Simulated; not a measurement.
# From PBE to G0W0: Bi3B4As (ordered alloy, started on the zincblende lattice) (P-43m)

Aim: the quasiparticle gap of Bi3B4As (ordered alloy, started on the zincblende lattice) (P-43m), starting from PBE.

Method: PBE, then G0W0 on it, plane waves, PAW.

## 1. Starting point

The structure is cubic, space group P-43m (No. 215). Conventional cell: a = 5.180 Å, b = 5.180 Å, c = 5.180 Å, α = 90.00°, β = 90.00°, γ = 90.00°. Nearest to As lie 4 B at 2.24 Å. B has 3 Bi at 2.24 Å and 1 As at 2.24 Å nearest. Nearest to Bi lie 4 B at 2.24 Å. It derives from As1B4Bi3. Farther neighbours are not listed.

The start is a generated structure, not a measured one. Spin-orbit coupling is left out unless a step names it. The default PAW set here is soft_2. Its files were made with PBE.

## 2. Relaxing the structure

Gaps follow bond lengths, so the structure is brought to rest first.

This step: DFT, PBE, plane waves, PAW.

Contents of input.yaml:

```yaml
crystal:
  lattice:
    - [5.1799866152, 0.0, 0.0]
    - [0.0, 5.1799866152, 0.0]
    - [0.0, 0.0, 5.1799866152]
  atoms:
    - { symbol: As, position: [0.0, 0.0, 0.0] }
    - { symbol: B, position: [0.75, 0.75, 0.75] }
    - { symbol: Bi, position: [0.5, 0.5, 0.0] }
    - { symbol: B, position: [0.25, 0.25, 0.75] }
    - { symbol: Bi, position: [0.5, 0.0, 0.5] }
    - { symbol: B, position: [0.25, 0.75, 0.25] }
    - { symbol: Bi, position: [0.0, 0.5, 0.5] }
    - { symbol: B, position: [0.75, 0.25, 0.25] }
kpoints:
  mp_grid: { grid: [4, 4, 4] }
hamiltonian:
  xc: pbe
scf:
  occupations: { method: fermi_dirac, width: 0.02 }
relax:
  f_tol: 0.01
  max_steps: 100
  cell: {}
```

Run with:

```bash
$ dft run input.yaml --threads 4 --pin off --max-ram 17510MiB --backend cpu --events-out ev --progress --plain --runs-dir out
```

Numbers of over 12 decimals in the logs are rounded to 6 here.

The log of the run:

```text
Engine: dft, aarch64-unknown-linux-gnu
Pseudopotentials: kind: paw
Pseudopotential: As, paw, valence charge 15, recommended cutoff 420 eV (normal), As.paw
Pseudopotential: B, paw, valence charge 3, recommended cutoff 420 eV (normal), B.paw
Pseudopotential: Bi, paw, valence charge 15, recommended cutoff 420 eV (normal), Bi.paw
Functional definition: PBE
  parameter kappa = 0.804
  parameter beta = 0.066725
  exchange = pbe_x(kappa = kappa, mu = beta*pi^2/3)
  correlation = pbe_c(beta = beta)
Crystal: 8 atoms, lattice volume = 138.991 Å³
Basis set: ecut = 420 eV, 2721 PW (Γ), exchange–correlation on 72×72×72 points (8 copies of the dense FFT grid, shifted against one another)
Bands: 44, of which v1, the nominal top of the filled ones, is band 36 counted from 1 (35 counted from 0)
Symmetry: 24 space group operations
Space group: P-43m (ITA 215), of the structure as read, at distance tolerance 5.2e-5 Å
k-points: 10 of 64 (time reversal used)
Non-local potential: As, projectors of the file, l = 0: 2, l = 1: 2, l = 2: 3, l = 3: 1
Non-local potential: B, projectors of the file, l = 0: 2, l = 1: 2, l = 2: 1
Non-local potential: Bi, projectors of the file, l = 0: 2, l = 1: 2, l = 2: 2, l = 3: 2
PAW form: soft (Blöchl's): semilocal exchange-correlation on the pseudo side does not see the compensation charge
PAW one-centre angular grid: As, 590 points (default); XC on 64 Gauss nodes
PAW one-centre angular grid: B, 110 points (default); XC on 64 Gauss nodes
PAW one-centre angular grid: Bi, 590 points (default); XC on 64 Gauss nodes
Initial density: superposition of atomic densities (neutral atoms: chi_scale 0, normalization atom), corrected by the library's trained network
Initial wavefunctions: pseudopotential atomic-orbital guess
Functional: x = pbe(κ = 0.804, μ = 0.219515), c = pbe(β = 0.066725)
SCF iter   1: F=—  HF=-42663.071912 eV  |F-HF|=—  |Δ(HF+E_count)|=         —  Δρ=1.39e-3  dr2=2.76e-3  ethr=1.77e-3  ⟨swp⟩=7.1  Hψ=1935  notcnv=0
preconditioner: auto → Resta (q_TF=auto, 2.445 Å⁻¹)  ε∞=3.0  [insulator: Δε(μ)=0.630 eV  Ē_g=17.566 eV  σ=0.020 eV  W_gap=1.00  n_scr=32 (ndim 8)  ℏωp=24.8 eV  f_vac=0.002  D(μ)=0.00/eV (n_scr^D=0)  ε∞_Penn≈3.0]
SCF iter   2: F=—  HF=-42663.072441 eV  |F-HF|=—  |Δ(HF+E_count)|=   5.29e-4  Δρ=6.76e-4  dr2=4.90e-4  ethr=3.84e-6  ⟨swp⟩=2.1  Hψ=820  notcnv=0  defer=21
SCF iter   3: F=—  HF=-42663.072961 eV  |F-HF|=—  |Δ(HF+E_count)|=   5.20e-4  Δρ=2.03e-4  dr2=5.35e-5  ethr=6.81e-7  ⟨swp⟩=2.0  Hψ=562  notcnv=0  defer=21
SCF iter   4: F=—  HF=-42663.072987 eV  |F-HF|=—  |Δ(HF+E_count)|=   2.61e-5  Δρ=4.77e-5  dr2=4.91e-6  ethr=7.43e-8  ⟨swp⟩=2.0  Hψ=774  notcnv=0  defer=21
SCF iter   5: F=—  HF=-42663.072990 eV  |F-HF|=—  |Δ(HF+E_count)|=   3.07e-6  Δρ=2.20e-5  dr2=9.03e-7  ethr=6.82e-9  ⟨swp⟩=2.0  Hψ=765  notcnv=0  defer=21
SCF iter   6: F=-42663.072991 eV  HF=-42663.072991 eV  |F-HF|=8.09e-8  |Δ(HF+E_count)|=   9.20e-7  Δρ=6.30e-6  dr2=4.63e-8  ethr=1.39e-10  ⟨swp⟩=3.0  Hψ=1772  notcnv=0
SCF 1 converged in 6 iterations: F = -42663.072991 eV  dr2 = 4.63e-8
  greatest PAW one-centre occupation: 0.999 electrons in one spin orbital (limit 2), on the As atom at site 0 (counted from 0), in its partial waves of l = 2
relax step   1: F+E_penalty+E_count = -42663.07299138 eV  Δ(F+E_penalty+E_count) = +0.000e0 eV  max|allowed force component| = 1.193e0 eV/Å  Δτ_max = 0.0000 Å  P = +11.476 GPa  Ω = 138.991 Å³  (6 SCF iters, dr2 threshold 1.00e-7 eV, accepted)
[...]
relax step   2: F+E_penalty+E_count = -42664.01825728 eV  Δ(F+E_penalty+E_count) = -9.453e-1 eV  max|allowed force component| = 1.847e-1 eV/Å  Δτ_max = 0.1766 Å  P = -3.381 GPa  Ω = 158.563 Å³  energy of the carried Pulay correction = -1.168e-2 eV  (7 SCF iters, dr2 threshold 8.00e-7 eV, accepted)
[...]
relax step   3: F+E_penalty+E_count = -42664.10741683 eV  Δ(F+E_penalty+E_count) = -8.916e-2 eV  max|allowed force component| = 3.474e-2 eV/Å  Δτ_max = 0.0197 Å  P = -0.651 GPa  Ω = 153.107 Å³  energy of the carried Pulay correction = -8.580e-3 eV  (6 SCF iters, dr2 threshold 8.00e-7 eV, accepted)
[...]
relax step   4: F+E_penalty+E_count = -42664.11092842 eV  Δ(F+E_penalty+E_count) = -3.512e-3 eV  max|allowed force component| = 1.251e-3 eV/Å  Δτ_max = 0.0041 Å  P = -0.036 GPa  Ω = 152.020 Å³  energy of the carried Pulay correction = -7.950e-3 eV  (5 SCF iters, dr2 threshold 8.00e-7 eV, accepted)
[...]
relax step   5: F+E_penalty+E_count = -42664.12002104 eV  Δ(F+E_penalty+E_count) = -9.093e-3 eV  max|allowed force component| = 1.282e-3 eV/Å  Δτ_max = 0.0000 Å  P = -0.003 GPa  Ω = 152.020 Å³  stress off target by 2.52e-3 GPa  SCF on the basis re-selected at this cell (its energy is not comparable with the rows above)  (6 SCF iters)
basis re-selected at this cell: Δ(F+E_penalty+E_count) = -9.093e-3 eV, ΔP = +0.033 GPa vs the last step (what re-selecting the basis moved, of the pressure what is left beyond the Pulay correction that the steps carried, after the strain that the cell walked since its last selection, with what the two solves' SCF thresholds leave and, on support functions, any second-order correction that the steps lacked; it is no m [...]
SCF converged after 6 iterations
Free energy (F): -42664.120021 eV
Harris-Foulkes:  -42664.120021 eV  (|F-HF|=3.13e-10)
Internal energy: -42664.120021 eV  (E = F + TS)
E sigma→0 (E₀):  -42664.120021 eV
Entropy (-TS):   -0.000000 eV (-0.000 meV/atom)
Fermi energy:    10.848860 eV
--- Per-component energies (eV) ---
  E_band       = -487.484885
  E_kinetic    = 1193.611656
  E_local      = -6449.129409  (includes V_loc(G=0)·N_el)
  E_nonlocal   = 1058.692688
  E_hartree    = 2505.034714
  E_xc         = -652.488374
  E_vxc        = -653.970602  (∫ρ·V_xc dr)
  E_paw        = -34146.871126  (= ΣΔE_a)
  E_vpaw       = -646.757406  (= ΣTr[D̂ρ^β])
  E_aug_tail   = -0.001286  (compensation charges beyond the density's cutoff)
  E_ewald      = -6172.968885
  E_smearing   = -0.000000  (= −TS)
  E_closure    = 0.000000  (closes the sum)
  Σ components = -42664.120021   (vs F -42664.120021, Δ=0.00e0)
--- Forces (eV/Å), atoms counted from 1 ---
  atom   1  As     0.00000000    -0.00000000    -0.00000000
  atom   2  B     -0.00128245    -0.00128245    -0.00128245
  atom   3  Bi     0.00000000     0.00000000     0.00000000
  atom   4  B      0.00128245     0.00128245    -0.00128245
  atom   5  Bi    -0.00000000     0.00000000     0.00000000
  atom   6  B      0.00128245    -0.00128245     0.00128245
  atom   7  Bi    -0.00000000    -0.00000000     0.00000000
  atom   8  B     -0.00128245     0.00128245     0.00128245
  max |Σ_I F_I| component: 1.41e-16 eV/Å
--- Stress (GPa, compression-positive) ---
       -0.002517      -0.000000      -0.000000
       -0.000000      -0.002517      -0.000000
       -0.000000      -0.000000      -0.002517
  P = ⅓ Tr σ = -0.0025 GPa (-0.025 kbar)
--- Relaxed structure (4 steps of the walk, 4 accepted, 1 SCFs on fresh bases) ---
  F+E_penalty+E_count = -42664.12002104 eV   max|allowed force component| = 1.282e-3 eV/Å   (the final SCF, on the basis selected at the relaxed cell)
  cell:  # Å, volume = 152.0204 Å³
    - [5.337042, 0, 0]
    - [0, 5.337042, 0]
    - [0, 0, 5.337042]
  atoms:
    - { symbol: As, position: [-1.6849131352767629e-18, 1.2663011762017918e-18, 0] }
    - { symbol: B, position: [0.767031, 0.767031, 0.767031] }
    - { symbol: Bi, position: [0.5, 0.5, 0] }
    - { symbol: B, position: [0.232969, 0.232969, 0.767031] }
    - { symbol: Bi, position: [0.5, 1.2663011762017922e-18, 0.5] }
    - { symbol: B, position: [0.232969, 0.767031, 0.232969] }
    - { symbol: Bi, position: [-1.684913135276765e-18, 0.5, 0.5] }
    - { symbol: B, position: [0.767031, 0.232969, 0.232969] }
```

The job ended after 7.8 s (4 threads of Arm Neoverse V1, shared host; peak memory 0.48 GiB; 29 s of CPU time).

The steps of the relaxation:

| step | energy less that of the first step (eV) | largest force component (eV/Å) | pressure (GPa) | volume (Å³) |
| --- | --- | --- | --- | --- |
| 1 | 0.0000 | 1.1925 | 11.48 | 138.99 |
| 2 | -0.9453 | 0.1847 | -3.38 | 158.56 |
| 3 | -1.0344 | 0.0347 | -0.65 | 153.11 |
| 4 | -1.0379 | 0.0013 | -0.04 | 152.02 |
| 5* | -1.0470 | 0.0013 | 0.00 | 152.02 |

Relaxation steps marked * repeat the geometry before them on a plane-wave basis chosen anew for their cell, so energy and pressure can jump there.

Forces are held to the 24 operations that the run works with; a distortion that breaks them can't arise in this run.

| conventional cell, symmetrised | before | after | change |
| --- | --- | --- | --- |
| a (Å) | 5.180 | 5.337 | +3.0 % |
| b (Å) | 5.180 | 5.337 | +3.0 % |
| c (Å) | 5.180 | 5.337 | +3.0 % |
| volume (Å³/atom) | 17.37 | 19.00 | +9.4 % |

The atoms that moved most (Å, as changes of fractional coordinates times the final cell):

```
atom      dx      dy      dz  length
  B4  -0.091  -0.091   0.091   0.157
  B6  -0.091   0.091  -0.091   0.157
  B8   0.091  -0.091  -0.091   0.157
  B2   0.091   0.091   0.091   0.157
```

## 3. Bands along the symmetry lines

The cheap functional maps the bands first; the places of the edges decide which points the dearer methods must see.

Contents of input.yaml:

```yaml
crystal:
  lattice:
    - [5.3370422252, 0.0, 0.0]
    - [0.0, 5.3370422252, 0.0]
    - [0.0, 0.0, 5.3370422252]
  atoms:
    - { symbol: As, position: [0.0, 0.0, 0.0] }
    - { symbol: B, position: [0.7670308188, 0.7670308188, 0.7670308188] }
    - { symbol: Bi, position: [0.5, 0.5, 0.0] }
    - { symbol: B, position: [0.2329691812, 0.2329691812, 0.7670308188] }
    - { symbol: Bi, position: [0.5, 0.0, 0.5] }
    - { symbol: B, position: [0.2329691812, 0.7670308188, 0.2329691812] }
    - { symbol: Bi, position: [0.0, 0.5, 0.5] }
    - { symbol: B, position: [0.7670308188, 0.2329691812, 0.2329691812] }
kpoints:
  mp_grid: { grid: [4, 4, 4] }
  band_path:
    path:
      - [[0.0, 0.0, 0.0], [0.0, 0.5, 0.0], [0.5, 0.5, 0.0], [0.0, 0.0, 0.0], [0.5, 0.5, 0.5], [0.0, 0.5, 0.0]]
      - [[0.5, 0.5, 0.5], [0.5, 0.5, 0.0]]
    npoints: 10
hamiltonian:
  xc: pbe
scf:
  occupations: { method: fermi_dirac, width: 0.02 }
  n_extra_bands: 6
output:
  eigenvalues: true
  forces: true
  stress: true
  write_density: true
  write_potential: true
  elf: true
  volumetric_format: npy
```

The log of the run:

```text
[...]
Crystal: 8 atoms, lattice volume = 152.020 Å³
Basis set: ecut = 420 eV, 2945 PW (Γ), exchange–correlation on 72×72×72 points (8 copies of the dense FFT grid, shifted against one another)
Bands: 42, of which v1, the nominal top of the filled ones, is band 36 counted from 1 (35 counted from 0)
Symmetry: 24 space group operations
[...]
k-points: 10 of 64 (time reversal used)
[...]
SCF iter   1: F=—  HF=-42664.120686 eV  |F-HF|=—  |Δ(HF+E_count)|=         —  Δρ=1.73e-3  dr2=6.64e-3  ethr=1.77e-3  ⟨swp⟩=7.1  Hψ=1773  notcnv=0
[...]
SCF iter   7: F=-42664.120021 eV  HF=-42664.120021 eV  |F-HF|=2.52e-9  |Δ(HF+E_count)|=   2.52e-7  Δρ=2.51e-6  dr2=1.02e-8  ethr=1.39e-10  ⟨swp⟩=13.3  Hψ=3338  notcnv=0
SCF 1 converged in 7 iterations: F = -42664.120021 eV  dr2 = 1.02e-8
[...]
NSCF: frozen V_eff on 62 k-points
SCF converged after 7 iterations
Free energy (F): -42664.120021 eV
[...]
Internal energy: -42664.120021 eV  (E = F + TS)
E sigma→0 (E₀):  -42664.120021 eV
Entropy (-TS):   -0.000000 eV (-0.000 meV/atom)
Fermi energy:    10.848831 eV
[...]
--- Forces (eV/Å), atoms counted from 1 ---
  atom   1  As     0.00000000    -0.00000000     0.00000000
  atom   2  B     -0.00127577    -0.00127577    -0.00127577
  atom   3  Bi     0.00000000     0.00000000     0.00000000
  atom   4  B      0.00127577     0.00127577    -0.00127577
  atom   5  Bi     0.00000000     0.00000000    -0.00000000
  atom   6  B      0.00127577    -0.00127577     0.00127577
  atom   7  Bi     0.00000000    -0.00000000     0.00000000
  atom   8  B     -0.00127577     0.00127577     0.00127577
  max |Σ_I F_I| component: 2.54e-16 eV/Å
--- Stress (GPa, compression-positive) ---
       -0.002722       0.000000       0.000000
        0.000000      -0.002722      -0.000000
        0.000000      -0.000000      -0.002722
  P = ⅓ Tr σ = -0.0027 GPa (-0.027 kbar)
--- Band table (eV; the first three rows and the last of 10) ---
  k-point 0: bands = [... 32 lower, 7.3308, 10.5949, 10.5949, 10.5949, 11.3458, 11.3458, 11.4138, 11.5775, ... 2 higher]
  k-point 1: bands = [... 32 lower, 7.3907, 8.7603, 9.7217, 9.7217, 11.3510, 11.9684, 12.5996, 12.6313, ... 2 higher]
  k-point 2: bands = [... 32 lower, 7.9406, 7.9406, 8.6982, 8.6982, 11.5455, 11.8697, 13.2723, 13.4327, ... 2 higher]
  k-point 9: bands = [... 32 lower, 9.2990, 9.2990, 9.5553, 9.5553, 11.0808, 11.3796, 11.3796, 11.3796, ... 2 higher]
```

The job ended after 8.3 s (4 threads; peak memory 0.59 GiB; 32 s of CPU time).

Numbers from this step:

```
pressure             : -0.002722 GPa
filled bands         : 36
gap                  : 0.4860 eV
valence top at       : Γ
conduction bottom at : R
least direct gap     : 0.7509 eV
```

The gap is indirect, with the least direct gap 0.26 eV higher.

The electronic bands at the labelled points (eV, zero at the top of the highest nominally filled band):

```
    point  band 33  band 34  band 35  band 36  band 37  band 38  band 39  band 40
        Γ    -3.26     0.00     0.00     0.00     0.75     0.75     0.82     0.98
  halfway    -3.20    -1.83    -0.87    -0.87     0.76     1.37     2.00     2.04
        X    -2.65    -2.65    -1.90    -1.90     0.95     1.27     2.68     2.84
  halfway    -2.98    -2.82    -1.91    -1.44     2.24     2.34     2.47     2.64
        M    -2.14    -2.14    -1.59    -1.01     1.74     1.90     2.64     2.64
  halfway    -3.09    -2.97    -1.80    -0.37     1.25     1.83     2.00     2.13
        Γ    -3.26     0.00     0.00     0.00     0.75     0.75     0.82     0.98
  halfway    -3.02    -2.44    -0.88    -0.88     0.94     1.53     1.53     2.01
        R    -1.30    -1.30    -1.04    -1.04     0.49     0.78     0.78     0.78
  halfway    -2.30    -2.09    -1.85    -1.55     1.62     1.92     2.45     2.54
        X    -2.65    -2.65    -1.90    -1.90     0.95     1.27     2.68     2.84
jump to R    -1.30    -1.30    -1.04    -1.04     0.49     0.78     0.78     0.78
  halfway    -2.01    -2.01    -1.46    -1.01     1.36     1.60     1.94     1.94
        M    -2.14    -2.14    -1.59    -1.01     1.74     1.90     2.64     2.64
```

ELF in the ac plane at fractional y = 0.000, with atoms of As and Bi within 0.2 Å of it. It is the smooth field of the valence electrons, not physical close to the nuclei.

Values, 15 rows by 15 columns, each cell a mean:
```
0.20 0.39 0.58 0.52 0.27 0.08 0.03 0.02 0.02 0.04 0.14 0.39 0.57 0.53 0.27
0.48 0.58 0.63 0.55 0.31 0.15 0.08 0.06 0.06 0.10 0.21 0.42 0.61 0.62 0.53
0.56 0.59 0.60 0.51 0.37 0.28 0.22 0.19 0.20 0.24 0.32 0.43 0.56 0.61 0.57
0.38 0.41 0.42 0.43 0.44 0.43 0.37 0.34 0.35 0.40 0.45 0.44 0.43 0.42 0.39
0.13 0.17 0.25 0.38 0.48 0.45 0.41 0.40 0.40 0.42 0.48 0.45 0.32 0.21 0.14
0.03 0.06 0.15 0.32 0.42 0.41 0.36 0.27 0.30 0.40 0.42 0.40 0.24 0.10 0.04
0.01 0.03 0.11 0.27 0.38 0.39 0.19 0.11 0.11 0.30 0.40 0.35 0.20 0.06 0.02
0.01 0.03 0.10 0.26 0.37 0.39 0.16 0.15 0.11 0.27 0.40 0.34 0.19 0.06 0.02
0.02 0.04 0.13 0.30 0.40 0.41 0.28 0.16 0.19 0.36 0.41 0.37 0.22 0.08 0.03
0.07 0.10 0.20 0.35 0.46 0.43 0.41 0.39 0.39 0.41 0.45 0.43 0.28 0.15 0.08
0.26 0.29 0.34 0.40 0.47 0.46 0.40 0.37 0.38 0.42 0.48 0.44 0.37 0.31 0.27
0.50 0.54 0.54 0.47 0.40 0.35 0.30 0.26 0.27 0.32 0.38 0.43 0.51 0.55 0.52
0.56 0.61 0.63 0.54 0.34 0.20 0.13 0.10 0.11 0.15 0.25 0.42 0.60 0.63 0.58
0.31 0.49 0.61 0.54 0.29 0.10 0.04 0.03 0.03 0.06 0.17 0.41 0.59 0.58 0.39
0.21 0.31 0.56 0.50 0.26 0.07 0.02 0.01 0.01 0.03 0.13 0.38 0.56 0.48 0.20
```
Columns run along a (5.3 Å), rows up along c (5.3 Å). Atoms in or near the plane, at fractional coordinates: As at (0.00, 0.00), Bi at (0.50, 0.50).

Electrostatic potential energy in the ac plane at fractional y = 0.000, with atoms of As and Bi within 0.2 Å of it. With pseudopotentials it is smooth inside the atoms' cores, unlike the true potential.

Ten even steps from '0' (-74 eV) to '9' (14 eV), each cell a mean:
```
987999999999879
878999999999987
889999999999998
999999999999999
999999877899999
999997422689999
999985100279999
999985000279999
999996201489999
999998655799999
999999988999999
999999999999999
788999999999987
988999999999878
997999999999889
```
Columns run along a (5.3 Å; values clipped at the 3rd and 97th percentile), rows up along c (5.3 Å). Atoms in or near the plane, at fractional coordinates: As at (0.00, 0.00), Bi at (0.50, 0.50).

[end of part 1 of 2]

[Paths, hosts, dates, memory and timing lines, banners, echoed tables and standing remarks are left out of the program output.]

[Logs are printed without paths, hosts, clocks, repeated set-up lines and the standing remarks that a program may print on its own settings, such as how far it seeks lower states.]

[Runs of the session that timed out or met a known fault of the program may be left out.]

[Cells called generated may have been cut or substituted from an entry of the Crystallography Open Database or the Materials Project.]

[Hosts, paths, dates, database ids (printed as entryN), source tags and the programs' standing remarks are cut or masked in the printed files.]
